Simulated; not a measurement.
# Ionisation potential and electron affinity of BO (GaSe-type monolayer)

Aim: where the band edges of BO (GaSe-type monolayer) lie below the vacuum, level by level.

Calculated with an electronic-structure code; density functionals and G0W0, plane waves, PAW, Coulomb interaction cut off across the vacuum.

This is a report of a sequence of runs, with most program output left out.

**1. The starting structure**

The cell holds 4 atoms: 2 B and 2 O. Cell: a = 2.442 Å, b = 2.442 Å, c = 29.000 Å, α = 90.0°, β = 90.0°, γ = 120.0°. Vacuum lies along c.

Coordinates:

```cif
data_structure
_symmetry_space_group_name_H-M 'P 1'
_symmetry_Int_Tables_number 1
_cell_length_a 2.4422
_cell_length_b 2.4422
_cell_length_c 29.0000
_cell_angle_alpha 90.000
_cell_angle_beta 90.000
_cell_angle_gamma 120.000
_cell_volume 149.80
loop_
_atom_site_label
_atom_site_type_symbol
_atom_site_fract_x
_atom_site_fract_y
_atom_site_fract_z
_atom_site_occupancy
B1 B 0.33333 0.66667 0.53055 1
B2 B 0.33333 0.66667 0.46945 1
O3 O 0.66667 0.33333 0.55040 1
O4 O 0.66667 0.33333 0.44960 1
```

The structure was relaxed with PBE. The runs that relaxed it are not among those shown. The Coulomb interaction is cut off across the vacuum.

**2. PBE, 9×9×1 mesh**

Levels along a band path, at the cheap level, show where the edges lie and whether the meshes to come will hold them.

This step: DFT, PBE, plane waves, PAW; PAW set soft_1.

input.yaml

```yaml
crystal:
  lattice:
    - [2.442226206, 0.0, 0.0]
    - [-1.221113103, 2.1150299362, 0.0]
    - [0.0, 0.0, 29.0]
  atoms:
    - { symbol: B, position: [0.3333333333, 0.6666666667, 0.5305535553] }
    - { symbol: B, position: [0.3333333333, 0.6666666667, 0.4694464447] }
    - { symbol: O, position: [0.6666666667, 0.3333333333, 0.5503965249] }
    - { symbol: O, position: [0.6666666667, 0.3333333333, 0.4496034751] }
  periodic: [true, true, false]
kpoints:
  mp_grid: { grid: [9, 9, 1] }
  band_path:
    path:
      - [0, 0, 0]
      - [0.5, 0, 0]
      - [0.3333333333333, 0.3333333333333, 0]
      - [0, 0, 0]
    npoints: 10
hamiltonian:
  xc: pbe
  pseudopotentials: { kind: paw, paw: { folder: soft_1 } }
scf:
  occupations: { method: fermi_dirac, width: 0.02 }
  n_extra_bands: 5
output:
  eigenvalues: true
  forces: true
  stress: true
  write_density: true
  write_potential: true
  elf: true
  volumetric_format: npy
```

Started as:

```bash
dft run input.yaml --threads 4 --pin off --max-ram 17510MiB --backend cpu --events-out ev --progress --plain --runs-dir out
```

Wall time 2 s (4 threads of Arm Neoverse V2, shared host); peak memory 0.35 GiB.

This step gave:

- filled bands: 9
- gap: 4.789 eV
- valence top at: k = (0.111, 0.111, 0.000)
- conduction bottom at: M
- least direct gap: 5.934 eV
- cell height: 29.00 Å
- thickness between outer atoms: 2.923 Å
- ionisation potential (top face): 6.649 eV
- electron affinity (top face): 1.860 eV

The gap is indirect, with the least direct gap 1.14 eV higher.

Table of planar mean of the electrostatic potential energy by height above the sheet's middle:

| height above the sheet's middle (Å) | planar mean of the electrostatic potential energy (eV) |
| --- | --- |
| -4.5 | -0.00139 |
| -4.0 | -0.00634 |
| -3.5 | -0.0294 |
| -3.0 | -0.154 |
| -2.5 | -0.896 |
| -2.0 | -7.05 |
| -1.5 | -20.2 |
| -1.0 | -23.4 |
| -0.5 | -13.1 |
| 0.0 | -5.55 |
| 0.5 | -13.1 |
| 1.0 | -23.4 |
| 1.5 | -20.2 |
| 2.0 | -7.05 |
| 2.5 | -0.896 |
| 3.0 | -0.154 |
| 3.5 | -0.0294 |
| 4.0 | -0.00634 |
| 4.5 | -0.00139 |

**3. r2SCAN, 12×12×1 mesh**

The meta-GGA depends on the orbitals through the kinetic-energy density, which usually opens the gap somewhat.

This step: DFT, r2SCAN, plane waves, PAW; PAW set soft_1.

input.yaml

```yaml
crystal:
  lattice:
    - [2.442226206, 0.0, 0.0]
    - [-1.221113103, 2.1150299362, 0.0]
    - [0.0, 0.0, 29.0]
  atoms:
    - { symbol: B, position: [0.3333333333, 0.6666666667, 0.5305535553] }
    - { symbol: B, position: [0.3333333333, 0.6666666667, 0.4694464447] }
    - { symbol: O, position: [0.6666666667, 0.3333333333, 0.5503965249] }
    - { symbol: O, position: [0.6666666667, 0.3333333333, 0.4496034751] }
  periodic: [true, true, false]
kpoints:
  mp_grid: { grid: [12, 12, 1] }
  band_path:
    path:
      - [0.0, 0.0, 0.0]
      - [0.5, 0.0, 0.0]
      - [0.3333333333, 0.3333333333, 0.0]
      - [0.1111111111, 0.1111111111, 0.0]
      - [0.35, 0.0, 0.0]
    npoints: 1
hamiltonian:
  xc: r2scan
  pseudopotentials: { kind: paw, paw: { folder: soft_1 } }
scf:
  occupations: { method: fixed }
  n_extra_bands: 5
output:
  eigenvalues: true
  forces: true
  stress: true
```

Wall time 3.6 s (4 threads); peak memory 0.59 GiB.

This step gave:

```
gap                             : 5.330 eV
valence top at                  : k = (0.111, 0.111, 0.000)
conduction bottom at            : M
least direct gap                : 6.586 eV
cell height                     : 29.00 Å
thickness between outer atoms   : 2.923 Å
ionisation potential (top face) : 6.942 eV
electron affinity (top face)    : 1.612 eV
```

The gap stands +0.54 eV against PBE.

**4. HSE06, 6×6×1 mesh**

HSE06 mixes in a quarter of exact exchange at short range. Exchange couples all pairs of k points, which makes a full band path dear, so levels are read on the mesh and at chosen points.

This step: DFT, HSE06, plane waves, PAW; PAW set soft_1.

input.yaml: that of step 3 with these lines changed.

```diff
@@ -12,3 +12,3 @@
 kpoints:
-  mp_grid: { grid: [12, 12, 1] }
+  mp_grid: { grid: [6, 6, 1] }
   band_path:
@@ -22,3 +22,3 @@
 hamiltonian:
-  xc: r2scan
+  xc: hse06
   pseudopotentials: { kind: paw, paw: { folder: soft_1 } }
@@ -27,5 +27,8 @@
   n_extra_bands: 5
+  convergence: { dr2_threshold: 1.0e-10 }
 output:
   eigenvalues: true
-  forces: true
-  stress: true
+  write_density: true
+  write_potential: true
+  elf: true
+  volumetric_format: npy
```

Elapsed: 18 s, on 4 threads; peak memory 1.2 GiB.

This step gave:

```yaml
gap: 6.293 eV
valence_top_at: k = (0.111, 0.111, 0.000)
conduction_bottom_at: M
least_direct_gap: 7.568 eV
ionisation_potential_top_face: 7.694 eV
electron_affinity_top_face: 1.400 eV
```

The gap stands +1.50 eV against PBE.

**5. PBE0, 6×6×1 mesh**

PBE0 differs from HSE06 by long-range exchange, so the pair shows what that tail is worth.

This step: DFT, PBE0, plane waves, PAW; PAW set soft_1.

input.yaml: that of step 4 with these lines changed.

```diff
@@ -22,3 +22,3 @@
 hamiltonian:
-  xc: hse06
+  xc: pbe0
   pseudopotentials: { kind: paw, paw: { folder: soft_1 } }
@@ -27,3 +27,2 @@
   n_extra_bands: 5
-  convergence: { dr2_threshold: 1.0e-10 }
 output:
```

Wall time 18 s (4 threads); peak memory 1.2 GiB.

Numbers from this step:

| Item | Value |
| --- | --- |
| gap | 7.077 eV |
| valence top at | k = (0.111, 0.111, 0.000) |
| conduction bottom at | M |
| least direct gap | 8.248 eV |
| ionisation potential (top face) | 8.102 eV |
| electron affinity (top face) | 1.025 eV |

The gap stands +2.29 eV against PBE.

**6. G0W0@PBE, 56 bands, 9×9×1 mesh**

G0W0 replaces the xc potential by the self-energy, built once from these orbitals. Only a window of levels is corrected, while the sums run over the empty bands that the input names. This step takes PAW set soft_1 files.

This step: G0W0 on PBE, plane waves, PAW; PAW set soft_1.

input.yaml

```yaml
crystal:
  lattice:
    - [2.442226206, 0.0, 0.0]
    - [-1.221113103, 2.1150299362, 0.0]
    - [0.0, 0.0, 29.0]
  atoms:
    - { symbol: B, position: [0.3333333333, 0.6666666667, 0.5305535553] }
    - { symbol: B, position: [0.3333333333, 0.6666666667, 0.4694464447] }
    - { symbol: O, position: [0.6666666667, 0.3333333333, 0.5503965249] }
    - { symbol: O, position: [0.6666666667, 0.3333333333, 0.4496034751] }
  periodic: [true, true, false]
kpoints:
  mp_grid: { grid: [9, 9, 1] }
hamiltonian:
  xc: pbe
  pseudopotentials: { kind: paw, paw: { folder: soft_1 } }
scf:
  occupations: { method: fixed }
gw:
  n_empty_bands: 47
  ecut_chi: 27.0
  qp_bands: [v2, c2]
  qp_kpoints: band_edges
  screening: { model: contour_deformation }
```

Elapsed: 13 s, on 4 threads; peak memory 0.42 GiB.

Numbers from this step:

```yaml
bands_summed: 56
plane_waves_in_the_screening_matrix: 25
g0w0_gap_on_the_mesh: 7.817 eV
k_of_the_valence_top: 0, 0.2222, 0
k_of_the_conduction_bottom: 0, 0, 0
starting_gap_on_the_mesh: 4.860 eV
least_direct_g0w0_gap_on_the_computed_points: 8.195 eV
```

The gap on the mesh goes from 4.86 eV to 7.82 eV, a correction of +2.96 eV, though a band edge has moved to another state. The start differs from the 4.79 eV found before because this mesh misses an edge.

**7. G0W0@PBE, 143 bands, 9×9×1 mesh**

Another rung: the empty bands reach about as high as the screening cutoff, so the two stay in balance.

input.yaml: that of step 6 with these lines changed.

```diff
@@ -19,4 +19,4 @@
 gw:
-  n_empty_bands: 47
-  ecut_chi: 27.0
+  n_empty_bands: 134
+  ecut_chi: 54.0
   qp_bands: [v2, c2]
```

The job ended after 34 s (4 threads; peak memory 0.74 GiB; 2.1 min of CPU time).

This step gave:

* bands summed: 143
* plane waves in the screening matrix: 161
* G0W0 gap on the mesh: 7.758 eV
* k of the valence top: 0.1111, 0.1111, 0
* k of the conduction bottom: 0, 0, 0
* starting gap on the mesh: 4.860 eV
* least direct G0W0 gap on the computed points: 8.142 eV

Against the run with 9×9×1 mesh, 47 empty bands, screening to 27 eV, PAW set soft_1 files, the gap moves by −0.06 eV.

**8. G0W0@PBE, 299 bands, 9×9×1 mesh**

input.yaml: that of step 7 with these lines changed.

```diff
@@ -18,5 +18,6 @@
   occupations: { method: fixed }
+  convergence: { dr2_threshold: 1.0e-10 }
 gw:
-  n_empty_bands: 134
-  ecut_chi: 54.0
+  n_empty_bands: 290
+  ecut_chi: 90.0
   qp_bands: [v2, c2]
```

Wall time 2.4 min (4 threads); peak memory 1.5 GiB.

This step gave:

```
bands summed                                 : 299
plane waves in the screening matrix          : 255
G0W0 gap on the mesh                         : 7.761 eV
k of the valence top                         : 0.1111, 0.1111, 0
k of the conduction bottom                   : 0, 0.4444, 0
starting gap on the mesh                     : 4.859 eV
least direct G0W0 gap on the computed points : 8.292 eV
```

Against the run with 9×9×1 mesh, 134 empty bands, screening to 54 eV, PAW set soft_1 files, the gap moves by +0.002 eV.

**9. G0W0@PBE, 542 bands, 9×9×1 mesh**

input.yaml: that of step 8 with these lines changed.

```diff
@@ -18,6 +18,5 @@
   occupations: { method: fixed }
-  convergence: { dr2_threshold: 1.0e-10 }
 gw:
-  n_empty_bands: 290
-  ecut_chi: 90.0
+  n_empty_bands: 533
+  ecut_chi: 135.0
   qp_bands: [v2, c2]
```

The job ended after 11 min (4 threads; peak memory 3.5 GiB; 43 min of CPU time).

This step gave:

* bands summed: 542
* plane waves in the screening matrix: 517
* G0W0 gap on the mesh: 7.831 eV
* k of the valence top: 0.1111, 0.1111, 0
* k of the conduction bottom: 0, 0.4444, 0
* starting gap on the mesh: 4.860 eV
* least direct G0W0 gap on the computed points: 8.485 eV

Against the run with 9×9×1 mesh, 290 empty bands, screening to 90 eV, PAW set soft_1 files, the gap moves by +0.07 eV.

**10. Edges on one scale**

Energies in eV below the vacuum level of the top face. Times are wall times on 4 threads of Arm Neoverse V2, shared host, good to a factor of about two.

| level | mesh | ionisation potential | electron affinity | difference | time |
| --- | --- | --- | --- | --- | --- |
| PBE | 9×9×1 | 6.65 | 1.86 | 4.79 | 2 s |
| r2SCAN | 12×12×1 | 6.94 | 1.61 | 5.33 | 3.6 s |
| HSE06 | 6×6×1 | 7.69 | 1.40 | 6.29 | 18 s |
| PBE0 | 6×6×1 | 8.10 | 1.02 | 7.08 | 18 s |
| G0W0@PBE, 56 bands | 9×9×1 | 7.82 | 0.00 | 7.82 | 13 s |
| G0W0@PBE, 143 bands | 9×9×1 | 7.77 | 0.01 | 7.76 | 34 s |
| G0W0@PBE, 299 bands | 9×9×1 | 7.96 | 0.20 | 7.76 | 2.4 min |
| G0W0@PBE, 542 bands | 9×9×1 | 8.17 | 0.34 | 7.83 | 11 min |

**11. Outcome**

```yaml
pbe: IP 6.65 eV, EA 1.86 eV
r2scan: IP 6.94 eV, EA 1.61 eV
hse06: IP 7.69 eV, EA 1.40 eV
pbe0: IP 8.10 eV, EA 1.02 eV
g0w0_pbe_542_bands_short_of_the_band_limit: IP 8.17 eV, EA 0.34 eV
estimated_g0w0_limit: IP 8.44 eV, EA 0.52 eV
known_limits: not at the basis limit; coarse mesh for a sheet
```

In words: From 56 to 542 bands the ionisation potential grows by +0.36 eV while the gap changes by +0.01 eV. A line in one over the bands estimates limits of 8.44 eV and 0.52 eV; the pair below gives 8.13 eV for the first, so the estimate is still climbing and is likely low. The 9×9×1 mesh misses a band edge: over a band path and the mesh of a run apart the PBE gap is 4.79 eV, so the G0W0 gap over the zone may lie about 0.07 eV below its value on the mesh. Absolute G0W0 levels, the valence edge above all, usually converge more slowly with bands than the gap, and all values hold for this one mesh. The mesh in the plane is coarse for a sheet; gap and any exciton binding can still move on denser ones.

[Paths, hosts, dates, memory and timing lines, banners, echoed tables and standing remarks are left out of the program output.]

[Logs are printed without paths, hosts, clocks, repeated set-up lines and the standing remarks that a program may print on its own settings, such as how far it seeks lower states.]

[Runs of the session that timed out or met a known fault of the program may be left out.]

[Cells called generated may have been cut or substituted from an entry of the Crystallography Open Database or the Materials Project.]

[Hosts, paths, dates, database ids (printed as entryN), source tags and the programs' standing remarks are cut or masked in the printed files.]
